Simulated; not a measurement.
# The stack of 1T-BiTeI under 2H-LaI2, shifted by a third of the diagonal between two gates

Aim: screening and gap of the neutral stack of 1T-BiTeI under 2H-LaI2, shifted by a third of the diagonal between oppositely charged gates.

Main program and level: unnamed code; plane-wave DFT, PBE-D3(BJ), built-in PAW.

### 1. The structure

The cell holds 6 atoms: 3 I, 1 Bi, 1 Te and 1 La. Cell: a = 4.410 Å, b = 4.410 Å, c = 52.818 Å, α = 90.0°, β = 90.0°, γ = 120.0°. Regions: layer 1: 1T-BiTeI, 3 atoms (1 I, 1 Bi and 1 Te); layer 2: 2H-LaI2, 3 atoms (2 I and 1 La). Vacuum lies along c.

### 2. Relaxing the slab

The starting cell is a guess, so the in-plane lattice and the atoms are relaxed first, with the slab cut off from its images along the normal.

The input, input.yaml:

```yaml
crystal:
  lattice:
    - [4.409591, 0.0, 0.0]
    - [-2.2047955, 3.8188178263, 0.0]
    - [0.0, 0.0, 52.8182930305]
  atoms:
    - { symbol: I, position: [0.6666666667, 0.3333333333, 0.3966428826] }
    - { symbol: Bi, position: [0.0, 0.0, 0.4285458934] }
    - { symbol: Te, position: [0.3333333333, 0.6666666667, 0.4577135449] }
    - { symbol: I, position: [0.6666666667, 0.3333333333, 0.5201918987] }
    - { symbol: La, position: [0.3333333333, 0.6666666667, 0.5617745081], spin: 1.0 }
    - { symbol: I, position: [0.6666666667, 0.3333333333, 0.6033571174] }
  periodic: [true, true, false]
magnetization:
  spin_polarized: true
kpoints:
  mp_grid: { grid: [12, 12, 1] }
hamiltonian:
  xc: pbe
  dispersion: d3bj
scf:
  occupations: { method: fermi_dirac, width: 0.05 }
  convergence: { dr2_threshold: 1.0e-09 }
relax:
  f_tol: 0.004
  max_steps: 90
  cell: {}
output:
  write_potential: true
  write_density: true
  volumetric_format: npy
```

Launch:

```
$ dft run input.yaml --threads 4 --pin off --max-ram 12288MiB --backend cpu --events-out ev --progress --plain --runs-dir out
```

Numbers of over 12 decimals in the logs are rounded to 6 here.

The program printed:

```text
Warning: relax.cell: scf.convergence.dr2_threshold = 1e-9 eV is looser than the 1.37119356242e-10 eV advised for a relaxation that steers and ends on the stress (1e-10 eV for each atom of the cell: 6, times the square of relax.cell.stress_2d_tol = 0.05 N/m over 20.9 Å (the atoms' height at the walk's start and 5 Å past either face), 2.390e-2 GPa, over a crystal's default 0.05). What an SCF threshold leaves in a stress goes as its square root, and in the free energy as the threshold itself, and one threshold admits the most on a small cell: [figures from the program's tests cut] Set scf.convergence.dr2_threshold to 1.37119356242e-10 eV or tighter. [rest of the remark cut]
Engine: dft, aarch64-unknown-linux-gnu
Pseudopotentials: kind: paw
Pseudopotential: I, paw, valence charge 17, recommended cutoff 420 eV (normal), I.paw
Pseudopotential: Bi, paw, valence charge 15, recommended cutoff 420 eV (normal), Bi.paw
Pseudopotential: Te, paw, valence charge 16, recommended cutoff 420 eV (normal), Te.paw
Pseudopotential: La, paw, valence charge 11, recommended cutoff 420 eV (normal), La.paw
Functional definition: PBE
  parameter kappa = 0.804
  parameter beta = 0.066725
  exchange = pbe_x(kappa = kappa, mu = beta*pi^2/3)
  correlation = pbe_c(beta = beta)
Crystal: 6 atoms, lattice volume = 889.430 Å³
Basis set: ecut = 420 eV, 17535 PW (Γ), exchange–correlation on 60×60×720 points (8 copies of the dense FFT grid, shifted against one another)
Bands: 57, of which v1, the nominal top of the filled ones, is band 47 counted from 1 (46 counted from 0)
Symmetry: 6 space group operations
Space group: P3m1 (ITA 156), of the structure as read, at distance tolerance 9.6e-5 Å
Magnetic group: BNS 156.49 (UNI 1279), of the structure as read, at distance tolerance 9.6e-5 Å
k-points: 19 of 144 (time reversal used)
Non-local potential: I, projectors of the file, l = 0: 2, l = 1: 2, l = 2: 2, l = 3: 2
Non-local potential: Bi, projectors of the file, l = 0: 2, l = 1: 2, l = 2: 2, l = 3: 2
Non-local potential: Te, projectors of the file, l = 0: 2, l = 1: 2, l = 2: 2, l = 3: 2
Non-local potential: La, projectors of the file, l = 0: 3, l = 1: 2, l = 2: 2, l = 3: 3
PAW form: soft (Blöchl's): semilocal exchange-correlation on the pseudo side does not see the compensation charge
PAW one-centre angular grid: I, 590 points (default); XC on 64 Gauss nodes
PAW one-centre angular grid: Bi, 590 points (default); XC on 64 Gauss nodes
PAW one-centre angular grid: Te, 590 points (default); XC on 64 Gauss nodes
PAW one-centre angular grid: La, 590 points (default); XC on 64 Gauss nodes
Starting moments: Σ|m| = 1 μB on 1 of 6 sites
Initial wavefunctions: pseudopotential atomic-orbital guess
Functional: x = pbe(κ = 0.804, μ = 0.219515), c = pbe(β = 0.066725)
iter 1 solved again at ethr=1.83e-3 eV; its pass at ethr=3.10e-3 eV (dr2=1.70e0 eV) is discarded
SCF iter   1: F=—  HF=-48172.150234 eV  |F-HF|=—  |Δ(HF+E_count)|=         —  Δρ=4.71e-3 (↑4.71e-3 ↓4.29e-3)  dr2=1.71e0  dr2_m=2.81e-2  M=0.839 μB ∫|m|=0.876 μB  β_m=0.30  ethr=1.83e-3  ⟨swp⟩=1.9  Hψ=12798  notcnv=0
Mixer restart at iter 1: flushing history
preconditioner: auto → LDOS  [metal: Δε(μ)=0.031 eV  Ē_g=6.972 eV  σ=0.050 eV  W_gap=0.15  n_scr=120 (ndim 8)  ℏωp=7.3 eV  f_vac=0.721  D(μ)=2.16/eV (n_scr^D=10)]
spin=Collinear: LDOS preconditioning applied to the charge; magnetization (m = ρ↑ − ρ↓) channel mixes plain (no charge-response kernel on spin).
SCF iter   2: F=—  HF=-48172.018004 eV  |F-HF|=—  |Δ(HF+E_count)|=   1.32e-1  Δρ=2.98e-3 (↑2.98e-3 ↓2.59e-3)  dr2=1.20e0  dr2_m=1.53e-2  M=0.885 μB ∫|m|=0.917 μB  β_m=0.30  ethr=1.83e-3  ⟨swp⟩=5.3  Hψ=6477  notcnv=0  defer=1
SCF iter   3: F=—  HF=-48171.980767 eV  |F-HF|=—  |Δ(HF+E_count)|=   3.72e-2  Δρ=2.30e-3 (↑2.30e-3 ↓2.00e-3)  dr2=3.06e-1  dr2_m=9.77e-3  M=0.955 μB ∫|m|=0.984 μB  β_m=0.31  ethr=1.29e-3  ⟨swp⟩=4.4  Hψ=4222  notcnv=0  defer=1
SCF iter   4: F=—  HF=-48171.997672 eV  |F-HF|=—  |Δ(HF+E_count)|=   1.69e-2  Δρ=1.41e-3 (↑1.41e-3 ↓1.24e-3)  dr2=4.33e-2  dr2_m=4.50e-3  M=0.966 μB ∫|m|=0.998 μB  β_m=0.37  ethr=3.29e-4  ⟨swp⟩=4.6  Hψ=3878  notcnv=0  defer=2
SCF iter   5: F=—  HF=-48172.024431 eV  |F-HF|=—  |Δ(HF+E_count)|=         —  Δρ=7.20e-4 (↑7.20e-4 ↓6.21e-4)  dr2=1.13e-2  dr2_m=1.29e-3  M=0.973 μB ∫|m|=1.007 μB  β_m=0.37  ethr=4.65e-5  ⟨swp⟩=3.0  Hψ=3858  notcnv=0
SCF iter   6: F=—  HF=-48172.030574 eV  |F-HF|=—  |Δ(HF+E_count)|=   6.14e-3  Δρ=3.85e-4 (↑3.85e-4 ↓3.03e-4)  dr2=3.16e-3  dr2_m=3.70e-4  M=0.976 μB ∫|m|=1.010 μB  β_m=0.48  ethr=1.22e-5  ⟨swp⟩=2.6  Hψ=3097  notcnv=0
SCF iter   7: F=—  HF=-48172.032768 eV  |F-HF|=—  |Δ(HF+E_count)|=   2.19e-3  Δρ=1.32e-4 (↑1.32e-4 ↓9.40e-5)  dr2=9.36e-4  dr2_m=3.52e-5  M=0.976 μB ∫|m|=1.010 μB  β_m=0.44  ethr=3.40e-6  ⟨swp⟩=2.9  Hψ=3790  notcnv=0
SCF iter   8: F=—  HF=-48172.032884 eV  |F-HF|=—  |Δ(HF+E_count)|=   1.15e-4  Δρ=3.52e-5 (↑3.46e-5 ↓3.52e-5)  dr2=9.14e-5  dr2_m=2.09e-6  M=0.976 μB ∫|m|=1.010 μB  β_m=0.48  ethr=1.01e-6  ⟨swp⟩=2.7  Hψ=3091  notcnv=0
SCF iter   9: F=—  HF=-48172.032804 eV  |F-HF|=—  |Δ(HF+E_count)|=   7.99e-5  Δρ=1.97e-5 (↑1.65e-5 ↓1.97e-5)  dr2=2.78e-5  dr2_m=5.29e-7  M=0.976 μB ∫|m|=1.009 μB  β_m=0.53  ethr=9.83e-8  ⟨swp⟩=2.9  Hψ=3401  notcnv=0
SCF iter  10: F=—  HF=-48172.032787 eV  |F-HF|=—  |Δ(HF+E_count)|=   1.61e-5  Δρ=7.93e-6 (↑6.42e-6 ↓7.93e-6)  dr2=6.94e-6  dr2_m=1.31e-7  M=0.976 μB ∫|m|=1.009 μB  β_m=0.47  ethr=2.99e-8  ⟨swp⟩=3.4  Hψ=4102  notcnv=0
SCF iter  11: F=—  HF=-48172.032785 eV  |F-HF|=—  |Δ(HF+E_count)|=   2.43e-6  Δρ=3.33e-6 (↑3.07e-6 ↓3.33e-6)  dr2=2.81e-7  dr2_m=4.42e-8  M=0.976 μB ∫|m|=1.008 μB  β_m=0.65  ethr=7.46e-9  ⟨swp⟩=2.9  Hψ=3052  notcnv=0
SCF iter  12: F=—  HF=-48172.032785 eV  |F-HF|=—  |Δ(HF+E_count)|=   1.25e-7  Δρ=1.16e-6 (↑1.16e-6 ↓1.00e-6)  dr2=1.36e-7  dr2_m=2.25e-9  M=0.976 μB ∫|m|=1.008 μB  β_m=0.59  ethr=3.02e-10  ⟨swp⟩=3.2  Hψ=4671  notcnv=0
SCF iter  13: F=—  HF=-48172.032785 eV  |F-HF|=—  |Δ(HF+E_count)|=   5.71e-9  Δρ=4.96e-7 (↑4.96e-7 ↓4.91e-7)  dr2=2.54e-8  dr2_m=9.68e-10  M=0.976 μB ∫|m|=1.008 μB  β_m=0.53  ethr=1.46e-10  ⟨swp⟩=3.0  Hψ=3988  notcnv=0
SCF iter  14: F=—  HF=-48172.032785 eV  |F-HF|=—  |Δ(HF+E_count)|=   2.18e-8  Δρ=2.16e-7 (↑1.84e-7 ↓2.16e-7)  dr2=1.32e-9  dr2_m=2.12e-10  M=0.976 μB ∫|m|=1.008 μB  β_m=0.54  ethr=2.74e-11  ⟨swp⟩=3.2  Hψ=3490  notcnv=0
SCF iter  15: F=-48172.032785 eV  HF=-48172.032785 eV  |F-HF|=4.00e-10  |Δ(HF+E_count)|=   2.13e-9  Δρ=8.67e-8 (↑8.67e-8 ↓8.49e-8)  dr2=8.93e-11  dr2_m=4.52e-11  M=0.976 μB ∫|m|=1.008 μB  ethr=1.08e-12  ⟨swp⟩=8.3  Hψ=14754  notcnv=0
[...]
relax step   5: F+E_penalty+E_count = -48172.55105259 eV  Δ(F+E_penalty+E_count) = -1.574e-3 eV  max|allowed force component| = 2.002e-2 eV/Å  Δτ_max = 0.0162 Å  P = +0.021 N/m  Ω = 842.952 Å³  energy of the carried Pulay correction = +1.405e-3 eV  fix = [c, alpha, beta]  reactions: c +0.000 N/m  (9 SCF iters, accepted)
[...]
relax step   6: F+E_penalty+E_count = -48172.55112042 eV  Δ(F+E_penalty+E_count) = -6.783e-5 eV  max|allowed force component| = 2.305e-3 eV/Å  Δτ_max = 0.0061 Å  P = -0.004 N/m  Ω = 842.573 Å³  energy of the carried Pulay correction = +1.416e-3 eV  fix = [c, alpha, beta]  reactions: c -0.000 N/m  (8 SCF iters, accepted)
Initial wavefunctions: pseudopotential atomic-orbital guess (no wavefunctions were taken with the density)
iter 1 solved again at ethr=1.12e-6 eV; its pass at ethr=3.10e-3 eV (dr2=1.04e-3 eV) is discarded
SCF iter   1: F=—  HF=-48172.550013 eV  |F-HF|=—  |Δ(HF+E_count)|=         —  Δρ=1.16e-5 (↑1.16e-5 ↓1.16e-5)  dr2=8.30e-7  dr2_m=2.06e-9  M=0.996 μB ∫|m|=1.030 μB  β_m=0.65  ethr=1.12e-6  ⟨swp⟩=5.9  Hψ=18818  notcnv=0
eigensolver tolerance schedule: the retry pair's looser diagonalisation over-reported the residual by 1250.67 of it (diagonalisation noise at 0.82 of the residual, at the tolerance the schedule requests for it); recorded, not acted on — ethr = c·dr2/N_el stays at c = 1.0e-1
preconditioner: auto → Resta (q_TF=auto, 1.890 Å⁻¹)  ε∞=2.1  [insulator: Δε(μ)=0.339 eV  Ē_g=7.248 eV  σ=0.050 eV  W_gap=0.93  n_scr=120 (ndim 8)  ℏωp=7.6 eV  f_vac=0.716  D(μ)=0.08/eV (n_scr^D=2)  ε∞_Penn≈2.1  vacuum switching on, ρ_ref=3.8e-3 e/Å³]
spin=Collinear: Resta preconditioning applied to the charge; magnetization (m = ρ↑ − ρ↓) channel mixes plain (no charge-response kernel on spin).
SCF iter   2: F=—  HF=-48172.549722 eV  |F-HF|=—  |Δ(HF+E_count)|=   2.91e-4  Δρ=4.12e-6 (↑4.11e-6 ↓4.12e-6)  dr2=1.55e-7  dr2_m=7.12e-10  M=0.996 μB ∫|m|=1.030 μB  β_m=0.55  ethr=8.92e-10  ⟨swp⟩=5.2  Hψ=6831  notcnv=0
SCF iter   3: F=—  HF=-48172.549722 eV  |F-HF|=—  |Δ(HF+E_count)|=   1.60e-7  Δρ=1.52e-6 (↑1.52e-6 ↓1.49e-6)  dr2=2.56e-7  dr2_m=1.74e-10  M=0.996 μB ∫|m|=1.030 μB  β_m=0.50  ethr=1.67e-10  ⟨swp⟩=3.2  Hψ=3799  notcnv=0
SCF iter   4: F=—  HF=-48172.549722 eV  |F-HF|=—  |Δ(HF+E_count)|=   7.05e-9  Δρ=1.03e-6 (↑1.03e-6 ↓1.03e-6)  dr2=1.81e-7  dr2_m=2.66e-11  M=0.996 μB ∫|m|=1.030 μB  β_m=0.42  ethr=1.67e-10  ⟨swp⟩=2.3  Hψ=2628  notcnv=0
SCF iter   5: F=—  HF=-48172.549722 eV  |F-HF|=—  |Δ(HF+E_count)|=   4.95e-9  Δρ=5.23e-7 (↑5.23e-7 ↓5.17e-7)  dr2=2.23e-8  dr2_m=1.38e-11  M=0.996 μB ∫|m|=1.030 μB  β_m=0.48  ethr=1.67e-10  ⟨swp⟩=1.8  Hψ=2338  notcnv=0
SCF iter   6: F=—  HF=-48172.549722 eV  |F-HF|=—  |Δ(HF+E_count)|=   1.14e-9  Δρ=1.70e-7 (↑1.70e-7 ↓1.66e-7)  dr2=1.63e-9  dr2_m=2.51e-12  M=0.996 μB ∫|m|=1.030 μB  β_m=0.54  ethr=2.40e-11  ⟨swp⟩=2.4  Hψ=2772  notcnv=0
SCF iter   7: F=-48172.549722 eV  HF=-48172.549722 eV  |F-HF|=1.46e-10  |Δ(HF+E_count)|=  9.46e-11  Δρ=4.32e-8 (↑4.32e-8 ↓3.82e-8)  dr2=4.05e-11  dr2_m=4.12e-13  M=0.996 μB ∫|m|=1.030 μB  ethr=1.08e-12  ⟨swp⟩=12.7  Hψ=16277  notcnv=0
SCF 7 converged in 7 iterations: F = -48172.549722 eV  dr2 = 4.05e-11
relax step   7: F+E_penalty+E_count = -48172.54972237 eV  Δ(F+E_penalty+E_count) = +1.398e-3 eV  max|allowed force component| = 2.177e-3 eV/Å  Δτ_max = 0.0000 Å  P = -0.005 N/m  Ω = 842.573 Å³  fix = [c, alpha, beta]  reactions: c -0.000 N/m  stress off target by 5.17e-3 N/m on what of the cell is left free  SCF on the basis re-selected at this cell (its energy is not comparable with the rows above)  (7 SCF iters)
basis re-selected at this cell: Δ(F+E_penalty+E_count) = +1.398e-3 eV, ΔP = -0.001 N/m vs the last step (what re-selecting the basis moved, of the pressure what is left beyond the Pulay correction that the steps carried, after the strain that the cell walked since its last selection, with what the two solves' SCF thresholds leave and, on support functions, any second-order correction that the steps lacked; it is no m [...]
WARN: The output density's exchange-correlation potential varies sharply where the density is thin. Do not read a vacuum level from v_tot or v_xc, or from such a field of the output density. On a cell that repeats whose density bears no net charge and no dipole along the vacuum's axis use v_es (v_loc + v_h of the components); under efield.dipole_correction with no amplitude use v_es + v_field, which holds any externa [...]
SCF converged after 7 iterations
Magnetization: 0.9960 μB (46.9980 up, 46.0020 down)
Absolute magnetization: 1.0319 μB (∫|ρ↑−ρ↓|, with the PAW one-centre terms)
Spin contamination: 0.0035 ħ² per cell (⟨S²⟩ above its minimum at these occupations)
Per-site moments (μB) at R_I (Å): [(0.00132031, 1.341416), (0.00248707, 1.252372), (-0.000421365, 1.252372), (0.00955907, 1.338893), (0.375131, 1.338893), (0.010441, 1.341678)]
Free energy (F): -48172.549722 eV
Harris-Foulkes:  -48172.549722 eV  (|F-HF|=1.46e-10)
Internal energy: -48172.548549 eV  (E = F + TS)
E sigma→0 (E₀):  -48172.549136 eV
Entropy (-TS):   -0.001173 eV (-0.196 meV/atom)
Fermi energy:    -4.067391 eV
--- Per-component energies (eV) ---
  E_band       = -2759.207501
  E_kinetic    = 1239.548095
  E_local      = -429665.606741  (includes V_loc(G=0)·N_el)
  E_nonlocal   = 75.202820
  E_hartree    = 214176.481502
  E_xc         = -799.286608
  E_vxc        = -781.663119  (∫ρ·V_xc dr)
  E_paw        = -35190.731952  (= ΣΔE_a)
  E_vpaw       = -1979.650459  (= ΣTr[D̂ρ^β])
  E_aug_tail   = -0.000656  (compensation charges beyond the density's cutoff)
  E_ewald      = 201993.732666
  E_disp       = -1.887674  (pairwise vdW)
  E_smearing   = -0.001173  (= −TS)
  E_closure    = 0.000000  (closes the sum)
  Σ components = -48172.549722   (vs F -48172.549722, Δ=0.00e0)
--- Forces (eV/Å), atoms counted from 1 ---
  atom   1  I      0.00000000     0.00000000     0.00014751
  atom   2  Bi    -0.00000000     0.00000000     0.00199746
  atom   3  Te     0.00000000    -0.00000000    -0.00217736
  atom   4  I      0.00000000    -0.00000000    -0.00094173
  atom   5  La    -0.00000000    -0.00000000     0.00019347
  atom   6  I      0.00000000    -0.00000000     0.00078082
  max |Σ_I F_I| component: 1.75e-7 eV/Å
--- 2D stress c σ (N/m, compression-positive) ---
       -0.005175      -0.000000       0.000000
        0.000000      -0.005175       0.000000
        0.000000       0.000000      -0.000000
  P = ½ c Tr σ = -0.0052 N/m
--- Band table (eV; the first three rows and the last of 38) ---
  k-point 0 ↑: bands = [... 43 lower, -5.9409, -5.9409, -5.8453, -4.2176, -3.8362, -3.5683, -3.3113, -3.3113, ... 6 higher]
  k-point 1 ↑: bands = [... 43 lower, -6.2498, -5.9521, -5.6231, -4.2759, -3.6027, -3.4777, -3.2499, -3.2409, ... 6 higher]
  k-point 2 ↑: bands = [... 43 lower, -6.5703, -6.0140, -5.6239, -4.4337, -3.5514, -3.3359, -3.2511, -3.1749, ... 6 higher]
  k-point 18 ↓: bands = [... 43 lower, -6.8422, -6.7487, -6.2588, -3.2727, -3.1568, -3.1135, -3.0453, -2.9335, ... 6 higher]
  the weakly bound empty levels are not read free of the cell's end (no_gap_told)
--- Relaxed structure (6 steps of the walk, 6 accepted, 1 SCFs on fresh bases) ---
  F+E_penalty+E_count = -48172.54972237 eV   max|allowed force component| = 2.177e-3 eV/Å   (the final SCF, on the basis selected at the relaxed cell)
  cell:  # Å, volume = 842.5729 Å³
    - [4.291867, -8.713334885532284e-18, 0]
    - [-2.145933, 3.716866, 0]
    - [0, 0, 52.8182930305]
  atoms:
    - { symbol: I, position: [0.666667, 0.333333, 0.389114] }
    - { symbol: Bi, position: [-1.992116234750549e-17, -1.8503717076816678e-17, 0.428985] }
    - { symbol: Te, position: [0.333333, 0.666667, 0.462199] }
    - { symbol: I, position: [0.666667, 0.333333, 0.522884] }
    - { symbol: La, position: [0.333333, 0.666667, 0.562577] }
    - { symbol: I, position: [0.666667, 0.333333, 0.602466] }
```

It took 8.8 min on 4 threads of Arm Neoverse V1, shared host; peak memory 2.4 GiB; 35 min of CPU time.

Relaxation path:

```
step  energy less that of the first step (eV)  largest force component (eV/Å)  volume (Å³)
   1                                   0.0000                          1.6916       889.43
   2                                  -0.4050                          0.5115       889.73
   3                                  -0.5053                          0.0951       864.43
   4                                  -0.5167                          0.0638       848.24
   5                                  -0.5183                          0.0200       842.95
   6                                  -0.5183                          0.0023       842.57
  7*                                  -0.5169                          0.0022       842.57
```

Relaxation steps marked * repeat the geometry before them on a plane-wave basis chosen anew for their cell, so energy and pressure can jump there.

Forces are held to the 6 operations that the run works with; a distortion that breaks them can't arise in this run.

```
cell as run  before  after  change
      a (Å)   4.410  4.292  -2.7 %
      b (Å)   4.410  4.292  -2.7 %
```

The atoms that moved most (Å, along periodic axes as changes of fractional coordinates times the final cell, across vacuum about the mean position):

```
atom     dx     dy      dz  length
  I1  0.000  0.000  -0.398   0.398
 Te3  0.000  0.000   0.237   0.237
  I4  0.000  0.000   0.142   0.142
  I6  0.000  0.000  -0.047   0.047
 La5  0.000  0.000   0.042   0.042
 Bi2  0.000  0.000   0.023   0.023
```

Final coordinates:

```xyz
6
Lattice="4.2919 0.0000 0.0000 -2.1459 3.7169 0.0000 0.0000 0.0000 52.8183" Properties=species:S:1:pos:R:3
I     2.1459    1.2390   20.5523
Bi    0.0000    0.0000   22.6583
Te    0.0000    2.4779   24.4126
I     2.1459    1.2390   27.6179
La    0.0000    2.4779   29.7143
I     2.1459    1.2390   31.8212
```

Numbers from this step:

```yaml
energy_at_zero_smearing: -48172.5491 eV
total_moment: 0.9960 μB
site_moments: 0.001320, 0.002487, -4.21e-4, 0.009559, 0.3751, 0.01044 μB
```

Site moment by atom:

```
atom  site moment (μB)
  I1             0.001
 Bi2             0.002
 Te3             0.000
  I4             0.010
 La5             0.375
  I6             0.010
```

The lattice constant a goes from 4.410 to 4.292 Å.

[end of part 1 of 3]

[Logs are printed without paths, hosts, clocks, repeated set-up lines and the standing remarks that a program may print on its own settings, such as how far it seeks lower states.]

[Hosts, paths, dates, database ids (printed as entryN), source tags and the programs' standing remarks are cut or masked in the printed files.]

[Maps of the electrostatic potential energy from the program leave out the sawtooth potential of an applied field or a dipole correction, so their vacuum need not be flat; planar profiles and work functions include it.]
